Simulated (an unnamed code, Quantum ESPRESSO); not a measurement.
# STM maps of 1T-HfTe2, 1 layer, part 2 of 5

Aim: filled- and empty-state images of 1T-HfTe2, 1 layer in the Tersoff-Hamann picture.

Quantum ESPRESSO 7.5; plane-wave DFT, LDA, GBRV ultrasoft pseudopotentials; geometry and cross-check by the unnamed code with PAW datasets.

So far. Step 2 (Geometry from the unnamed code): The relaxation lowers the energy by 41 meV an atom.

## 3. Self-consistent run

Both faces are alike, so no dipole correction is needed.

Level of this step: plane-wave DFT, LDA, GBRV ultrasoft pseudopotentials (Quantum ESPRESSO 7.5).

Input file scf.in:

```
&control
  prefix = 'scf'
  outdir = './out'
  pseudo_dir = './pseudo'
  calculation = 'scf'
  tprnfor = .true.
/
&system
  ibrav = 0
  nat = 3
  ntyp = 2
  ecutwfc = 40
  ecutrho = 200
  occupations = 'smearing'
  smearing = 'gaussian'
  degauss = 0.01
/
&electrons
  conv_thr = 1e-07
  mixing_beta = 0.4
  electron_maxstep = 120
  mixing_mode = 'local-TF'
/
ATOMIC_SPECIES
  Te  127.6000  te_lda_v1.uspp.F.UPF
  Hf  178.4900  hf_lda_v1.uspp.F.UPF
CELL_PARAMETERS angstrom
  3.96999999998602 0.00000000000000 0.00000000000000
  -1.98499999999301 3.43812085301211 0.00000000000000
  0.00000000000000 0.00000000000000 19.79314732990000
ATOMIC_POSITIONS crystal
  Te  0.666666666667 0.333333333333 0.410368856655
  Hf  0.000000000000 0.000000000000 0.500000000000
  Te  0.333333333333 0.666666666667 0.589631143345
K_POINTS automatic
  12 12 1 0 0 0
```

Launch:

```sh
$ OMP_NUM_THREADS=1 mpirun -n 4 pw.x -nk 4 -in scf.in > scf.out
```

Log:

```text
Program PWSCF v.7.5 starts
[citation notice left out]

     Parallel version (MPI & OpenMP), running on       4 processor cores
     Number of MPI processes:                 4
     Threads/MPI process:                     1

     MPI processes distributed on     1 nodes
[...]
Current dimensions of program PWSCF are:
     Max number of different atomic species (ntypx) = 10
     Max number of k-points (npk) =  40000
     Max angular momentum in pseudopotentials (lmaxx) =  4
     Message from routine setup:
     using ibrav=0 with symmetry is DISCOURAGED, use correct ibrav instead

     K-points division:     npool     =       4
     Subspace diagonalization in iterative solution of the eigenvalue problem:
     a serial algorithm will be used

     G-vector sticks info
     --------------------
     sticks:   dense  smooth     PW     G-vecs:    dense   smooth      PW
     Sum         769     625    187                86941    62143   10071

     Using Slab Decomposition

     bravais-lattice index     =            0
     lattice parameter (alat)  =       7.5022  a.u.
     unit-cell volume          =    1823.1529 (a.u.)^3
     number of atoms/cell      =            3
     number of atomic types    =            2
     number of electrons       =        24.00
     number of Kohn-Sham states=           16
     kinetic-energy cutoff     =      40.0000  Ry
     charge density cutoff     =     200.0000  Ry
     scf convergence threshold =      1.0E-07
     mixing beta               =       0.4000
     number of iterations used =            8  local-TF  mixing
     Exchange-correlation= SLA  PZ   NOGX NOGC
                           (   1   1   0   0   0   0   0)

     celldm(1)=   7.502213  celldm(2)=   0.000000  celldm(3)=   0.000000
     celldm(4)=   0.000000  celldm(5)=   0.000000  celldm(6)=   0.000000

     crystal axes: (cart. coord. in units of alat)
               a(1) = (   1.000000   0.000000   0.000000 )
               a(2) = (  -0.500000   0.866025   0.000000 )
               a(3) = (   0.000000   0.000000   4.985679 )

     reciprocal axes: (cart. coord. in units 2 pi/alat)
               b(1) = (  1.000000  0.577350 -0.000000 )
               b(2) = (  0.000000  1.154701  0.000000 )
               b(3) = (  0.000000 -0.000000  0.200574 )

     PseudoPot. # 1 for Te read from file:
     ./pseudo/te_lda_v1.uspp.F.UPF
     Pseudo is Ultrasoft + core correction, Zval =  6.0
     Generated by new atomic code, or converted to UPF format
     Using radial grid of  891 points,  5 beta functions with:
                l(1) =   0
                l(2) =   0
                l(3) =   1
                l(4) =   1
                l(5) =   2
     Q(r) pseudized with  6 coefficients,  rinner =    1.800   1.800   1.800
                                                       1.800   1.800

     PseudoPot. # 2 for Hf read from file:
     ./pseudo/hf_lda_v1.uspp.F.UPF
     Pseudo is Ultrasoft + core correction, Zval = 12.0
     Generated by new atomic code, or converted to UPF format
     Using radial grid of  921 points,  8 beta functions with:
                l(1) =   0
                l(2) =   0
                l(3) =   0
                l(4) =   1
                l(5) =   1
                l(6) =   2
                l(7) =   2
                l(8) =   3
     Q(r) pseudized with  6 coefficients,  rinner =    1.200   1.200   1.200
                                                       1.200   1.200   1.200
                                                       1.200

     atomic species   valence    mass     pseudopotential
     Te                6.00   127.60000     Te( 1.00)
     Hf               12.00   178.49000     Hf( 1.00)

     12 Sym. Ops., with inversion, found

   Cartesian axes

     site n.     atom                  positions (alat units)
         1        Te     tau(   1) = (   0.5000000   0.2886751   2.0459676  )
         2        Hf     tau(   2) = (   0.0000000   0.0000000   2.4928397  )
         3        Te     tau(   3) = (  -0.0000000   0.5773503   2.9397119  )

     number of k points=    19  Gaussian smearing, width (Ry)=  0.0100
                       cart. coord. in units 2pi/alat
        k(    1) = (   0.0000000   0.0000000   0.0000000), wk =   0.0138889
        k(    2) = (   0.0000000   0.0962250   0.0000000), wk =   0.0833333
        k(    3) = (   0.0000000   0.1924501   0.0000000), wk =   0.0833333
        k(    4) = (   0.0000000   0.2886751   0.0000000), wk =   0.0833333
        k(    5) = (   0.0000000   0.3849002   0.0000000), wk =   0.0833333
        k(    6) = (   0.0000000   0.4811252   0.0000000), wk =   0.0833333
        k(    7) = (   0.0000000  -0.5773503   0.0000000), wk =   0.0416667
        k(    8) = (   0.0833333   0.1443376   0.0000000), wk =   0.0833333
        k(    9) = (   0.0833333   0.2405626   0.0000000), wk =   0.1666667
        k(   10) = (   0.0833333   0.3367877   0.0000000), wk =   0.1666667
[...]
k(   19) = (   0.3333333   0.5773503   0.0000000), wk =   0.0277778

     Dense  grid:    86941 G-vectors     FFT dimensions: (  36,  36, 180)

     Smooth grid:    62143 G-vectors     FFT dimensions: (  32,  32, 160)

     Check: negative core charge=   -0.000010

     Initial potential from superposition of free atoms

     starting charge      21.9996, renormalised to      24.0000

     negative rho (up, down):  1.154E-01 0.000E+00
     Starting wfcs are   21 randomized atomic wfcs

     Self-consistent Calculation

     iteration #  1     ecut=    40.00 Ry     beta= 0.40
     Davidson diagonalization with overlap
     ethr =  1.00E-02,  avg # of iterations =  2.9

     negative rho (up, down):  1.056E-01 0.000E+00

     total energy              =    -212.11641894 Ry
     estimated scf accuracy    <       1.12536425 Ry

     iteration #  2     ecut=    40.00 Ry     beta= 0.40
[...]
negative rho (up, down):  8.501E-02 0.000E+00

[...]
total energy              =    -211.59285028 Ry
     estimated scf accuracy    <       0.70062319 Ry

     iteration #  3     ecut=    40.00 Ry     beta= 0.40
[...]
negative rho (up, down):  8.579E-02 0.000E+00

[...]
total energy              =    -211.86203895 Ry
     estimated scf accuracy    <       0.15950927 Ry

     iteration #  4     ecut=    40.00 Ry     beta= 0.40
[...]
negative rho (up, down):  8.293E-02 0.000E+00

[...]
total energy              =    -211.84534146 Ry
     estimated scf accuracy    <       0.16467189 Ry

     iteration #  5     ecut=    40.00 Ry     beta= 0.40
[...]
negative rho (up, down):  8.760E-02 0.000E+00

[...]
total energy              =    -211.84695504 Ry
     estimated scf accuracy    <       0.10673198 Ry

     iteration #  6     ecut=    40.00 Ry     beta= 0.40
[...]
negative rho (up, down):  9.691E-02 0.000E+00

[...]
total energy              =    -212.31800488 Ry
     estimated scf accuracy    <       0.79066763 Ry

     iteration #  7     ecut=    40.00 Ry     beta= 0.40
[...]
negative rho (up, down):  9.755E-02 0.000E+00

[...]
total energy              =    -212.30302088 Ry
     estimated scf accuracy    <       1.13747876 Ry

     iteration #  8     ecut=    40.00 Ry     beta= 0.40
[...]
negative rho (up, down):  9.756E-02 0.000E+00

[...]
total energy              =    -212.30337361 Ry
     estimated scf accuracy    <       1.10663304 Ry

     iteration #  9     ecut=    40.00 Ry     beta= 0.40
[...]
negative rho (up, down):  9.791E-02 0.000E+00

[...]
total energy              =    -212.32090628 Ry
     estimated scf accuracy    <       1.10975035 Ry

     iteration # 10     ecut=    40.00 Ry     beta= 0.40
[...]
negative rho (up, down):  9.680E-02 0.000E+00

[...]
total energy              =    -212.33453978 Ry
     estimated scf accuracy    <       1.14280321 Ry

     iteration # 11     ecut=    40.00 Ry     beta= 0.40
[...]
negative rho (up, down):  9.875E-02 0.000E+00

[...]
total energy              =    -212.14555049 Ry
     estimated scf accuracy    <       1.17018371 Ry

     iteration # 12     ecut=    40.00 Ry     beta= 0.40
[...]
negative rho (up, down):  1.102E-01 0.000E+00

[...]
total energy              =    -211.60651024 Ry
     estimated scf accuracy    <       0.84278636 Ry

     iteration # 13     ecut=    40.00 Ry     beta= 0.40
[...]
negative rho (up, down):  1.126E-01 0.000E+00

[...]
total energy              =    -211.83030047 Ry
     estimated scf accuracy    <       0.04188471 Ry

     iteration # 14     ecut=    40.00 Ry     beta= 0.40
[...]
negative rho (up, down):  1.143E-01 0.000E+00

[...]
total energy              =    -211.83421701 Ry
     estimated scf accuracy    <       0.04767991 Ry

[...]
iteration # 18     ecut=    40.00 Ry     beta= 0.40
[...]
negative rho (up, down):  1.082E-01 0.000E+00

[...]
total energy              =    -211.81811497 Ry
     estimated scf accuracy    <       0.00281971 Ry

     iteration # 19     ecut=    40.00 Ry     beta= 0.40
[...]
negative rho (up, down):  1.107E-01 0.000E+00

[...]
total energy              =    -211.81889340 Ry
     estimated scf accuracy    <       0.00045256 Ry

     iteration # 20     ecut=    40.00 Ry     beta= 0.40
[...]
negative rho (up, down):  1.111E-01 0.000E+00

[...]
total energy              =    -211.81890073 Ry
     estimated scf accuracy    <       0.00058043 Ry

     iteration # 21     ecut=    40.00 Ry     beta= 0.40
[...]
negative rho (up, down):  1.112E-01 0.000E+00

[...]
total energy              =    -211.81890283 Ry
     estimated scf accuracy    <       0.00006777 Ry

     iteration # 22     ecut=    40.00 Ry     beta= 0.40
[...]
negative rho (up, down):  1.111E-01 0.000E+00

[...]
total energy              =    -211.81891921 Ry
     estimated scf accuracy    <       0.00000342 Ry

     iteration # 23     ecut=    40.00 Ry     beta= 0.40
[...]
negative rho (up, down):  1.109E-01 0.000E+00

[...]
total energy              =    -211.81891946 Ry
     estimated scf accuracy    <       0.00000237 Ry

     iteration # 24     ecut=    40.00 Ry     beta= 0.40
[...]
negative rho (up, down):  1.110E-01 0.000E+00

[...]
total energy              =    -211.81891899 Ry
     estimated scf accuracy    <       0.00000238 Ry

     iteration # 25     ecut=    40.00 Ry     beta= 0.40
[...]
negative rho (up, down):  1.110E-01 0.000E+00

[...]
End of self-consistent calculation

          k = 0.0000 0.0000 0.0000 (  7773 PWs)   bands (ev):

   -63.6855 -32.2758 -32.2758 -32.2718 -12.7284 -11.7677  -5.2225  -2.7809
    -2.7809  -2.1812  -0.4160  -0.4160   0.1280   0.1280   0.1970   2.9072

          k = 0.0000 0.0962 0.0000 (  7817 PWs)   bands (ev):

   -63.6854 -32.2804 -32.2769 -32.2709 -12.6589 -11.7430  -5.1389  -3.1060
    -2.7590  -1.9469  -1.2144  -0.7919   0.0946   0.5032   0.5913   2.8167

          k = 0.0000 0.1925 0.0000 (  7831 PWs)   bands (ev):

   -63.6851 -32.2927 -32.2799 -32.2684 -12.4598 -11.6738  -4.9065  -3.5944
    -2.7152  -2.3783  -1.7496  -1.2658  -0.1051   0.9567   0.9577   2.3748

          k = 0.0000 0.2887 0.0000 (  7829 PWs)   bands (ev):

   -63.6847 -32.3093 -32.2838 -32.2649 -12.1620 -11.5730  -4.6454  -4.0115
    -3.3866  -2.7096  -1.8583  -1.5969  -0.4012   1.2474   1.2523   2.4574

          k = 0.0000 0.3849 0.0000 (  7795 PWs)   bands (ev):

   -63.6843 -32.3257 -32.2877 -32.2614 -11.8298 -11.4576  -4.9391  -4.2187
    -3.6727  -2.7837  -2.2006  -1.7460  -0.6336   1.4311   1.5257   2.9556

          k = 0.0000 0.4811 0.0000 (  7751 PWs)   bands (ev):

   -63.6840 -32.3377 -32.2905 -32.2588 -11.5784 -11.3368  -5.5042  -4.3526
    -3.4126  -2.8803  -2.4987  -1.7829  -0.7503   1.5613   1.6972   2.6907

[...]
the Fermi energy is    -0.7731 ev

!    total energy              =    -211.81891930 Ry
     estimated scf accuracy    <       0.00000008 Ry
     smearing contrib. (-TS)   =      -0.00065831 Ry
     internal energy E=F+TS    =    -211.81826099 Ry

     The total energy is F=E-TS. E is the sum of the following terms:
     one-electron contribution =    -561.52669048 Ry
     hartree contribution      =     280.72676625 Ry
     xc contribution           =    -104.03294192 Ry
     ewald contribution        =     173.01460516 Ry

     convergence has been achieved in  25 iterations

     negative rho (up, down):  1.110E-01 0.000E+00

     Forces acting on atoms (cartesian axes, Ry/au):

     atom    1 type  1   force =     0.00000000    0.00000000    0.02181442
     atom    2 type  2   force =     0.00000000    0.00000000    0.00000000
     atom    3 type  1   force =     0.00000000    0.00000000   -0.02181442

     Total force =     0.030850     Total SCF correction =     0.000468

[...]
=------------------------------------------------------------------------------=
   JOB DONE.
=------------------------------------------------------------------------------=
```

Read from the output:

* free energy: -2881.9432 eV
* energy at zero smearing: -2881.9387 eV
* Fermi energy: -0.7731 eV

## 4. Electrostatic potential

The electrostatic potential (plot_num = 11) is written and averaged over planes.

Input file pot.in:

```
&inputpp
  prefix = 'scf'
  outdir = './out'
  filplot = 'pot.dat'
  plot_num = 11
/
```

Launch:

```sh
$ OMP_NUM_THREADS=1 mpirun -n 4 pp.x -in pot.in > pot.out
```

Log:

```text
[banner, memory and clock lines left out]
Program POST-PROC v.7.5 starts

          URL

     ./out/scf.save/

     IMPORTANT: XC functional enforced from input :
     Exchange-correlation= PZ
                           (   1   1   0   0   0   0   0)
     Any further DFT definition will be discarded
     Please, verify this is what you really want

     Check: negative core charge=   -0.000010

     negative rho (up, down):  1.110E-01 0.000E+00

     Calling punch_plot, plot_num =  11
     Writing data to file  pot.dat
     Message from routine chdens:
     namelist plot not found or invalid, exiting
```

Numbers from this step:

| Item | Value |
| --- | --- |
| work function of the upper face | 5.006 eV |
| slope of the potential above | 6.94e-5 eV/Å |
| upper vacuum line continued to the top atoms, over the Fermi level | 5.006 eV |
| work function of the lower face | 5.006 eV |
| slope of the potential below | -5.27e-5 eV/Å |
| lower vacuum line continued to the bottom atoms, over the Fermi level | 5.006 eV |

Electrostatic potential energy of an electron; zero at the Fermi level. The potential energy, planar mean by z:

```
z (Å)  potential energy, planar mean (eV)
  0.0                                5.01
  0.5                                5.01
  1.0                                5.01
  1.5                                5.01
  2.0                                5.01
  2.5                                5.01
  3.0                                5.01
  3.5                                5.01
  4.0                                5.01
  4.5                                5.00
  5.0                                5.00
  5.5                                4.98
  6.0                                4.88
  6.5                                4.47
  7.0                                2.80
  7.5                                6.18
  8.0                                17.6
  8.5                                11.7
  9.0                               -2.41
  9.5                               -4.40
 10.0                               -4.18
 10.5                               -4.09
 11.0                                2.23
 11.5                                16.6
 12.0                                14.1
 12.5                                2.54
 13.0                                3.77
 13.5                                4.71
 14.0                                4.94
 14.5                                4.99
 15.0                                5.00
 15.5                                5.01
 16.0                                5.01
 16.5                                5.01
 17.0                                5.01
 17.5                                5.01
 18.0                                5.01
 18.5                                5.01
 19.0                                5.01
 19.5                                5.01
```

The vacuum is flat to 0.1 meV/Å, so its level is well defined. Inside the slab the curve depends on the local part of the pseudopotentials; only the vacuum level has a meaning of its own.

(Part 2 of 5 ends here.)

[Logs are printed without paths, hosts, clocks, repeated set-up lines and the standing remarks that a program may print on its own settings, such as how far it seeks lower states.]

[Hosts, paths, dates, database ids (printed as entryN), source tags and the programs' standing remarks are cut or masked in the printed files.]

[Maps of the electrostatic potential energy from the unnamed code leave out the sawtooth potential of an applied field or a dipole correction, so their vacuum need not be flat; planar profiles and work functions include it.]
